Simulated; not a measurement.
## ZrN/AlN/Zr: conductance against the thickness of the layer

Wanted: T(E), the conductance and its decay constant for ZrN/AlN/Zr. The lower electrode is ZrN rock salt(111), the upper one Zr hcp(0001); the barrier is AlN wurtzite(0001) (whole bilayers). In the first transport cell, after relaxation, the nearest pair of electrode and barrier is Zr–N at 2.17 Å, along the normal, at the lower face and Zr–N at 2.87 Å, along the normal, at the upper one. All share a net of side 3.253 Å, which strains the lower electrode by +0.0 %, the upper one by +0.7 % and the barrier by +3.9 %, against typed lattice constants near PBE's. The first steps treat the bulk electrodes alone.

Program: an electronic-structure code. Level of theory: PBE DFT, plane waves, PAW files, in the first sound run; inputs show where later runs differ. Results are calculated unless marked as measured.

This is a report of a sequence of runs, with most program output left out.

## 1. Set-up

Symmetry: Fm-3m, No. 225, cubic system. Conventional cell: a = 4.600 Å, b = 4.600 Å, c = 4.600 Å, α = 90.00°, β = 90.00°, γ = 90.00°. Zr has 6 N at 2.30 Å nearest. Nearest to N lie 6 Zr at 2.30 Å. Farther neighbours and most contacts between anions are not listed.

As a file:

```cif
data_structure
_symmetry_space_group_name_H-M 'Fm-3m'
_symmetry_Int_Tables_number 225
_cell_length_a 4.6002
_cell_length_b 4.6002
_cell_length_c 4.6002
_cell_angle_alpha 90.000
_cell_angle_beta 90.000
_cell_angle_gamma 90.000
_cell_volume 97.35
loop_
_atom_site_label
_atom_site_type_symbol
_atom_site_symmetry_multiplicity
_atom_site_Wyckoff_symbol
_atom_site_fract_x
_atom_site_fract_y
_atom_site_fract_z
_atom_site_occupancy
Zr1 Zr 4 a 0.00000 0.00000 0.00000 1
N1 N 4 b 0.00000 0.00000 0.50000 1
```

## 2. Layer spacing of the electrode, 6 atoms, electrode ZrN rock salt(111)

The electrode is held to the junction's net and relaxed along the normal; its spacing is used for the ideal lead layers.

Contents of input.yaml:

```yaml
crystal:
  lattice:
    - [3.253, 0.0, 0.0]
    - [-1.6265, 2.8171806385, 0.0]
    - [0.0, 0.0, 7.9669042219]
  atoms:
    - { symbol: Zr, position: [0.0, 0.0, 0.0] }
    - { symbol: "N", position: [0.3333333333, 0.6666666667, 0.1666666667] }
    - { symbol: Zr, position: [0.6666666667, 0.3333333333, 0.3333333333] }
    - { symbol: "N", position: [0.0, 0.0, 0.5] }
    - { symbol: Zr, position: [0.3333333333, 0.6666666667, 0.6666666667] }
    - { symbol: "N", position: [0.6666666667, 0.3333333333, 0.8333333333] }
kpoints:
  mp_grid: { grid: [12, 12, 4] }
scf:
  occupations: { method: fermi_dirac, width: 0.1 }
  max_iter: 150
hamiltonian:
  xc: pbe
relax:
  f_tol: 0.01
  max_steps: 40
  cell: { fix: [a, b, angles] }
```

The run is started by

```console
dft run input.yaml --threads 4 --pin off --max-ram 12288MiB --backend cpu --events-out ev --progress --plain --runs-dir out
```

It took 7.7 s on 4 threads of Intel Xeon Platinum 8375C at 2.90GHz (Ice Lake), shared host; peak memory 0.54 GiB.

This run has no spin polarisation although its electron count is odd.

Relaxation path:

```
step  energy less that of the first step (eV)  largest force component (eV/Å)  pressure (GPa)  volume (Å³)
   1                                   0.0000                          0.0000           -0.84        73.01
   2                                  -0.0007                          0.0000            0.25        72.69
   3                                  -0.0008                          0.0000           -0.31        72.86
  4*                                  -0.0004                          0.0000           -0.32        72.86
```

Relaxation steps marked * repeat the geometry before them on a plane-wave basis chosen anew for their cell, so energy and pressure can jump there. Relaxation step 2 was tried and not accepted.

The run keeps the 36 symmetry operations that it works with, so distortions that break them were not tested.

| cell as run | before | after | change |
| --- | --- | --- | --- |
| a (Å) | 3.253 | 3.253 | -0.0 % |
| b (Å) | 3.253 | 3.253 | -0.0 % |
| c (Å) | 7.967 | 7.950 | -0.2 % |
| volume (Å³/atom) | 12.17 | 12.14 | -0.2 % |

The relaxed structure:

```cif
data_structure
_symmetry_space_group_name_H-M 'P 1'
_symmetry_Int_Tables_number 1
_cell_length_a 3.2530
_cell_length_b 3.2530
_cell_length_c 7.9501
_cell_angle_alpha 90.000
_cell_angle_beta 90.000
_cell_angle_gamma 120.000
_cell_volume 72.86
loop_
_atom_site_label
_atom_site_type_symbol
_atom_site_fract_x
_atom_site_fract_y
_atom_site_fract_z
_atom_site_occupancy
Zr1 Zr 0.00000 0.00000 0.00000 1
N2 N 0.33333 0.66667 0.16667 1
Zr3 Zr 0.66667 0.33333 0.33333 1
N4 N 0.00000 0.00000 0.50000 1
Zr5 Zr 0.33333 0.66667 0.66667 1
N6 N 0.66667 0.33333 0.83333 1
```

Numbers from this step:

```yaml
free_energy: -13713.9683 eV
fermi_energy: 17.53 eV
pressure: -0.3205 GPa
```

## 3. Layer spacing of the electrode, 2 atoms, electrode Zr hcp(0001)

System of this step: Zr. Symmetry: P6_3/mmc, No. 194, hexagonal system. Conventional cell: a = 3.253 Å, b = 3.253 Å, c = 5.144 Å, α = 90.00°, β = 90.00°, γ = 120.00°. Nearest to Zr lie 12 Zr at 3.18 to 3.25 Å.

input.yaml, the sections that differ from step 2:

```yaml
crystal:
  lattice:
    - [3.253, 0.0, 0.0]
    - [-1.6265, 2.8171806385, 0.0]
    - [0.0, 0.0, 5.144230031]
  atoms:
    - { symbol: Zr, position: [0.0, 0.0, 0.0] }
    - { symbol: Zr, position: [0.3333333333, 0.6666666667, 0.5] }
kpoints:
  mp_grid: { grid: [12, 12, 6] }
# scf, hamiltonian, relax: as in step 2
```

It took 3.4 s on 4 threads; peak memory 0.47 GiB; 11 s of CPU time.

Relaxation path:

```csv
step,energy less that of the first step (eV),largest force component (eV/Å),pressure (GPa),volume (Å³)
1,0.0000,0.0000,-0.58,47.14
2,0.0000,0.0000,-0.73,47.22
3,0.0000,0.0000,-0.68,47.19
4*,0.0000,0.0000,-0.68,47.19
```

Relaxation steps marked * repeat the geometry before them on a plane-wave basis chosen anew for their cell, so energy and pressure can jump there.

The run keeps the 24 symmetry operations that it works with, so distortions that break them were not tested.

```
conventional cell, symmetrised  before  after  change
                         a (Å)   3.253  3.253  -0.0 %
                         b (Å)   3.253  3.253  -0.0 %
                         c (Å)   5.144  5.149  +0.1 %
              volume (Å³/atom)   23.57  23.60  +0.1 %
```

The relaxed structure:

```xyz
2
Lattice="3.2530 0.0000 0.0000 -1.6265 2.8172 0.0000 0.0000 0.0000 5.1494" Properties=species:S:1:pos:R:3 pbc="T T T"
Zr    0.0000    0.0000    0.0000
Zr    0.0000    1.8781    2.5747
```

This step gave:

```
free energy  : -8367.7028 eV
Fermi energy : 13.77 eV
pressure     : -0.6813 GPa
```

The cell grew by 0.1 % in volume.

## 4. Relaxing the interfaces

System of this step: ZrN/AlN/Zr. The cell holds 16 atoms: 6 N, 6 Zr and 4 Al. Cell: a = 3.253 Å, b = 3.253 Å, c = 40.461 Å, α = 90.0°, β = 90.0°, γ = 120.0°. Vacuum lies along c.

The starting distances are typed guesses, too rough for a quantity that is exponential in distance. A short slab in vacuum serves: only the barrier and the layers next to it are taken over, and later cells can add or drop layers in the barrier's middle. The dipole correction removes the field that unlike faces would set up across the vacuum.

Contents of input.yaml:

```yaml
crystal:
  lattice:
    - [3.253, 0.0, 0.0]
    - [-1.6265, 2.8171806385, 0.0]
    - [0.0, 0.0, 40.4609101275]
  atoms:
    - { symbol: "N", position: [0.0, 0.0, 0.1977217016] }
    - { symbol: Zr, position: [0.33333333, 0.66666667, 0.2305389904] }
    - { symbol: "N", position: [0.66666667, 0.33333333, 0.2633562791] }
    - { symbol: Zr, position: [0.0, 0.0, 0.2961735679] }
    - { symbol: "N", position: [0.0, 0.0, 0.3582087517] }
    - { symbol: Al, position: [0.33333333, 0.66666667, 0.3724463299] }
    - { symbol: "N", position: [0.33333333, 0.66666667, 0.4185374726] }
    - { symbol: Al, position: [0.0, 0.0, 0.4327750507] }
    - { symbol: "N", position: [0.0, 0.0, 0.4788661934] }
    - { symbol: Al, position: [0.33333333, 0.66666667, 0.4931037715] }
    - { symbol: "N", position: [0.33333333, 0.66666667, 0.5391949143] }
    - { symbol: Al, position: [0.0, 0.0, 0.5534324924] }
    - { symbol: Zr, position: [0.33333333, 0.66666667, 0.6115671892] }
    - { symbol: Zr, position: [0.0, 0.0, 0.675137559] }
    - { symbol: Zr, position: [0.33333333, 0.66666667, 0.7387079287] }
    - { symbol: Zr, position: [0.0, 0.0, 0.8022782984] }
kpoints:
  mp_grid: { grid: [8, 8, 1] }
scf:
  occupations: { method: fermi_dirac, width: 0.1 }
  max_iter: 150
hamiltonian:
  xc: pbe
efield:
  axis: 3
  dipole_correction: true
relax:
  f_tol: 0.04
  max_steps: 60
output:
  forces: true
```

Wall time 37 s (4 threads); peak memory 1 GiB; 2.3 min of CPU time.

Relaxation path:

```
step  energy less that of the first step (eV)  largest force component (eV/Å)
   1                                   0.0000                          5.4188
   2                                  -1.5528                          1.8120
   3                                  -2.0954                          0.8187
   4                                  -2.2295                          0.3144
   5                                  -2.2472                          0.1320
   6                                  -2.2502                          0.0870
   7                                  -2.2507                          0.0939
   8                                  -2.2510                          0.0189
   9                                  -2.2510                          0.0188
```

Forces are held to the 6 operations that the run works with; a distortion that breaks them can't arise in this run.

The atoms that moved most (Å):

```
atom     dx     dy      dz  length
  N1  0.000  0.000   0.660   0.660
  N3  0.000  0.000   0.474   0.474
 Zr4  0.000  0.000   0.277   0.277
Zr16  0.000  0.000  -0.217   0.217
 Al8  0.000  0.000  -0.157   0.157
 Al6  0.000  0.000  -0.157   0.157
Al10  0.000  0.000  -0.149   0.149
Zr14  0.000  0.000  -0.147   0.147
```

This step gave:

```
free energy  : -29570.6099 eV
Fermi energy : 5.983 eV
```

The largest force component on a free atom ends at 0.019 eV/Å. At one or more of this run's solves the program warned of density in the dipole ramp over its bound, where dipole, forces and levels can be off.

## 5. T(E) of the junction

This step: PBE DFT, plane waves, PAW files; ballistic transmission by layer matching between semi-infinite leads.

System of this step: ZrN/AlN/Zr. The cell holds 34 atoms: 19 Zr, 11 N and 4 Al. Cell: a = 3.253 Å, b = 3.253 Å, c = 70.438 Å, α = 90.0°, β = 90.0°, γ = 120.0°. Regions: left electrode, 15 atoms (8 Zr and 7 N); barrier, 8 atoms (4 N and 4 Al); right electrode, 11 atoms (11 Zr). Vacuum lies along c.

The relaxed core is set between ideal electrode layers (this cell holds 8 atomic planes between the electrodes; where that differs from the relaxed slab, whole periods were copied in or cut out without a new relaxation), which the solver continues as semi-infinite leads. A wide energy window on a coarse mesh (12×12) shows where the Fermi level lies against the barrier's bands; the projected density of states shows how far the metals' states reach in.

Contents of input.yaml:

```yaml
crystal:
  lattice:
    - [3.253, 0.0, 0.0]
    - [-1.6265, 2.8171806385, 0.0]
    - [0.0, 0.0, 70.4379615103]
  atoms:
    - { symbol: Zr, position: [0.33333333, 0.66666667, 0.0993782309] }
    - { symbol: "N", position: [0.66666667, 0.33333333, 0.1181893095] }
    - { symbol: Zr, position: [0.0, 0.0, 0.1370003881] }
    - { symbol: "N", position: [0.33333333, 0.66666667, 0.1558114667] }
    - { symbol: Zr, position: [0.66666667, 0.33333333, 0.1746225453] }
    - { symbol: "N", position: [0.0, 0.0, 0.1934336238] }
    - { symbol: Zr, position: [0.33333333, 0.66666667, 0.2122447024] }
    - { symbol: "N", position: [0.66666667, 0.33333333, 0.231055781] }
    - { symbol: Zr, position: [0.0, 0.0, 0.2498668596] }
    - { symbol: "N", position: [0.33333333, 0.66666667, 0.2686779382] }
    - { symbol: Zr, position: [0.66666667, 0.33333333, 0.2874890168] }
    - { symbol: "N", position: [0.0, 0.0, 0.3063000954] }
    - { symbol: Zr, position: [0.33333333, 0.66666667, 0.325111174] }
    - { symbol: "N", position: [0.66666667, 0.33333333, 0.3439222526] }
    - { symbol: Zr, position: [0.0, 0.0, 0.359973405] }
    - { symbol: "N", position: [0.0, 0.0, 0.3908119665] }
    - { symbol: Al, position: [0.33333333, 0.66666667, 0.3976220523] }
    - { symbol: "N", position: [0.33333333, 0.66666667, 0.4249123086] }
    - { symbol: Al, position: [0.0, 0.0, 0.4322753586] }
    - { symbol: "N", position: [0.0, 0.0, 0.4596077151] }
    - { symbol: Al, position: [0.33333333, 0.66666667, 0.4670467985] }
    - { symbol: "N", position: [0.33333333, 0.66666667, 0.4943457397] }
    - { symbol: Al, position: [0.0, 0.0, 0.5020439526] }
    - { symbol: Zr, position: [0.33333333, 0.66666667, 0.535155873] }
    - { symbol: Zr, position: [0.0, 0.0, 0.5716445021] }
    - { symbol: Zr, position: [0.33333333, 0.66666667, 0.6081975318] }
    - { symbol: Zr, position: [0.0, 0.0, 0.6447505614] }
    - { symbol: Zr, position: [0.33333333, 0.66666667, 0.6813035911] }
    - { symbol: Zr, position: [0.0, 0.0, 0.7178566208] }
    - { symbol: Zr, position: [0.33333333, 0.66666667, 0.7544096505] }
    - { symbol: Zr, position: [0.0, 0.0, 0.7909626801] }
    - { symbol: Zr, position: [0.33333333, 0.66666667, 0.8275157098] }
    - { symbol: Zr, position: [0.0, 0.0, 0.8640687395] }
    - { symbol: Zr, position: [0.33333333, 0.66666667, 0.9006217691] }
kpoints:
  mp_grid: { grid: [12, 12, 1] }
scf:
  occupations: { method: fermi_dirac, width: 0.1 }
  max_iter: 150
hamiltonian:
  xc: pbe
output:
  transmission:
    kmesh: [12, 12]
    e_range: [-4, 2]
    de: 0.1
    leads: [[6, 8], [28, 30]]
  dos: { projected: true, e_range: [-6, 5], de: 0.05 }
  write_potential: true
  write_density: true
  volumetric_format: npy
  elf: true
```

Elapsed: 2.5 min, on 4 threads; peak memory 4 GiB; 8.7 min of CPU time.

This step gave:

```yaml
free_energy: -85899.2126 eV
fermi_energy: 11.21 eV
level_to_which_the_leads_are_filled: 0 eV from the Fermi level
transmission_at_the_fermi_level_a_spin_zone_mean: 0.001257
channels_of_the_lower_lead: 1.375
channels_of_the_upper_lead: 0.7778
potential_step_in_the_lower_lead: 27.7 meV
potential_step_in_the_upper_lead: 23.2 meV
```

One spin. The transmission, zone mean by energy, zero at the Fermi level:

```csv
energy (eV),"transmission, zone mean"
-4.00,0.0486
-3.80,0.0390
-3.70,0.0474
-3.60,0.0168
-3.40,0.0276
-3.20,0.00701
-3.00,0.00264
-2.90,0.00790
-2.80,0.00263
-2.60,4.6e-4
-2.30,0.00209
-2.10,0.00186
-1.90,4.1e-4
-1.70,1.0e-4
-1.50,1.1e-4
-1.30,9.3e-4
-1.10,4.7e-4
-0.90,3.2e-4
-0.70,3.0e-4
-0.50,4.1e-4
-0.30,1.1e-4
-0.10,7.7e-4
0.00,0.00126
0.10,0.00402
0.30,0.00315
0.60,0.00239
0.80,0.00230
1.00,0.00236
1.20,0.00240
1.40,9.9e-4
1.60,2.4e-4
1.80,5.5e-4
2.00,0.00534
```

One spin. Table of open channels, zone mean by energy, zero at the Fermi level:

```csv
energy (eV),lower lead,upper lead
-4.00,1.40,0.257
-3.80,1.02,0.257
-3.60,0.979,0.299
-3.40,0.625,0.382
-3.20,0.208,0.424
-3.00,0.167,0.424
-2.80,0.125,0.875
-2.60,0.104,0.792
-2.30,0.271,0.833
-2.10,0.396,0.708
-1.90,0.396,0.785
-1.70,0.438,0.576
-1.50,0.646,0.743
-1.30,0.729,0.868
-1.10,0.729,1.05
-0.90,0.812,1.52
-0.70,0.938,1.69
-0.50,1.10,1.06
-0.30,1.21,0.354
-0.10,1.33,0.625
0.00,1.38,0.778
0.10,1.38,0.993
0.30,1.46,1.25
0.60,1.71,1.28
0.80,1.71,1.40
1.00,1.79,1.36
1.20,1.71,1.43
1.40,2,1.43
1.60,1.81,1.10
1.80,1.76,1.09
2.00,2.06,1.03
```

Transmission over k1 and k2. At 0.0000 eV from the Fermi level.

Ten even steps from '_' (0.00 × 1e-2) to '@' (2.09 × 1e-2):
```
________________________
________________________
________________________
________________________
__________@@@@__________
__________@@__@@________
____________@@@@________
________________________
________________________
________________________
________________________
________________________
```
Columns: k1 (b1) from -0.5 to 0.417; rows upwards: k2 (b2) from -0.5 to 0.417.

Open channels of the lower lead over k1 and k2. At 0.0000 eV from the Fermi level.

Ten even steps from '0' (0.00) to '9' (3.00):
```
333663333333
333363333303
663366336633
366636366633
333669966333
333339993333
333366996633
333666363666
633663366336
330333336333
333333336633
333633333633
```
Columns: k1 (b1) from -0.5 to 0.417; rows upwards: k2 (b2) from -0.5 to 0.417.

Open channels of the upper lead over k1 and k2. At 0.0000 eV from the Fermi level.

Ten even steps from '0' (0.00) to '9' (2.00):
```
000000009999
900000009999
900000000999
900099900099
000099990000
000099099000
000009999000
999000999000
999900000000
999990000000
099990000000
009990009990
```
Columns: k1 (b1) from -0.5 to 0.417; rows upwards: k2 (b2) from -0.5 to 0.417.

Projected DOS an atom over height of the atomic layer and energy from the Fermi level. Layers: Zr N Zr N Zr N Zr N Zr N Zr N Zr N Zr N Al N Al N Al N Al Zr Zr Zr Zr Zr Zr Zr Zr Zr Zr Zr; projections on atoms miss part of the total, and the computed bands can run out at the top of the range; a column is the mean of 3 neighbouring layers, the last of those left over.

Ten even steps from '0' (0.00 states/eV) to '9' (2.45 states/eV), each cell a mean:
```
312120014444
212120016765
211110027777
211110026657
211120015669
311020013238
201110025546
201010026566
100010025545
100010023443
000000025554
000000015554
000001114442
000005212321
000004321110
021203220000
122312220000
333423220000
576842110000
565551110000
343452110000
111121000000
```
Columns: height of the atomic layer (Å) from 8.33 to 63.4 (not evenly spaced); rows upwards: energy from the Fermi level (eV) from -6 to 1.85.

ELF in the ca plane at fractional y = 0.667, with atoms of Zr and N and Al within 0.2 Å of it. It is the smooth field of the valence electrons, not physical close to the nuclei.

Ten even steps from '0' (0.00) to '9' (0.79), each cell a mean:
```
00000000000134665422247632442121144237752125
00000000000135666432247732442121244237752125
00000000000123332233224531222465222135422322
00000000000011101589842321126999621122148984
00000000000000002985882122259858962221288588
00000000000000002983792122269737962221297389
00000000000001001699951221137999731122159995
00000000000112321244323531222576211135423432
```
Columns run along c (16.0 Å, from fractional 0.00 to 0.23 of the cell), rows up along a (3.3 Å). Atoms in or near the plane, at fractional coordinates: Zr at (0.10, 0.33), N at (0.16, 0.33), Zr at (0.21, 0.33).

Valence density in the ca plane at fractional y = 0.667, with atoms of Zr and N and Al within 0.2 Å of it. It is the smooth field of the valence electrons, not physical close to the nuclei.

Values in e/Å³, 5 rows by 16 columns, each cell a mean:
```
0.6 0.5 0.3 0.2 0.5 0.7 0.3 0.3 0.3 0.1 0.2 0.1 0.4 0.2 0.1 0.2
0.4 0.3 0.4 0.5 0.4 0.4 0.2 0.3 0.2 0.2 0.4 0.1 0.3 0.2 0.2 0.4
0.3 0.2 1.4 2.8 0.3 0.2 0.1 0.2 0.1 0.8 1.9 0.2 0.1 0.1 1.0 1.8
0.3 0.1 1.8 3.4 0.4 0.2 0.1 0.1 0.1 1.1 2.6 0.3 0.1 0.1 1.4 2.4
0.3 0.2 0.6 1.1 0.3 0.3 0.2 0.2 0.2 0.3 0.7 0.2 0.2 0.2 0.4 0.7
```
Columns run along c (16.0 Å, from fractional 0.28 to 0.51 of the cell), rows up along a (3.3 Å). Atoms in or near the plane, at fractional coordinates: Zr at (0.33, 0.33), Al at (0.40, 0.33), N at (0.42, 0.33), Al at (0.47, 0.33), N at (0.49, 0.33).

Electrostatic potential energy in the ca plane at fractional y = 0.667, with atoms of Zr and N and Al within 0.2 Å of it. With pseudopotentials it is smooth inside the atoms' cores, unlike the true potential.

Ten even steps from '0' (-57 eV) to '9' (13 eV), each cell a mean:
```
99999889999999999988899999999998778999999999
99999889999999999988899999999998778999999999
99999999999989999999999988899998889999888899
78987799998777899779999753368999999998533689
77841389997788786127998610037999999996100379
77830289997788785116998510037999999986000379
78976799998777898668999742268999999997422689
89999999999888999999999987789999889999877899
```
Columns run along c (16.0 Å, from fractional 0.41 to 0.63 of the cell; values clipped at the 3rd and 97th percentile), rows up along a (3.3 Å). Atoms in or near the plane, at fractional coordinates: N at (0.42, 0.33), Al at (0.47, 0.33), N at (0.49, 0.33), Zr at (0.54, 0.33), Zr at (0.61, 0.33).

At the Fermi level the transmission is 0.0013, as a zone mean for one spin on this coarse mesh. At the Fermi level the layers of this cell's barrier hold from 0.0083 to 0.18 states an eV and atom. In the worse lead the potential repeats within 28 meV, which the program flags as too much for a lead, so G carries that doubt.

(Part 1 of 3 ends here.)

[Logs are printed without paths, hosts, clocks, repeated set-up lines and the standing remarks that a program may print on its own settings, such as how far it seeks lower states.]

[Hosts, paths, dates, database ids (printed as entryN), source tags and the programs' standing remarks are cut or masked in the printed files.]
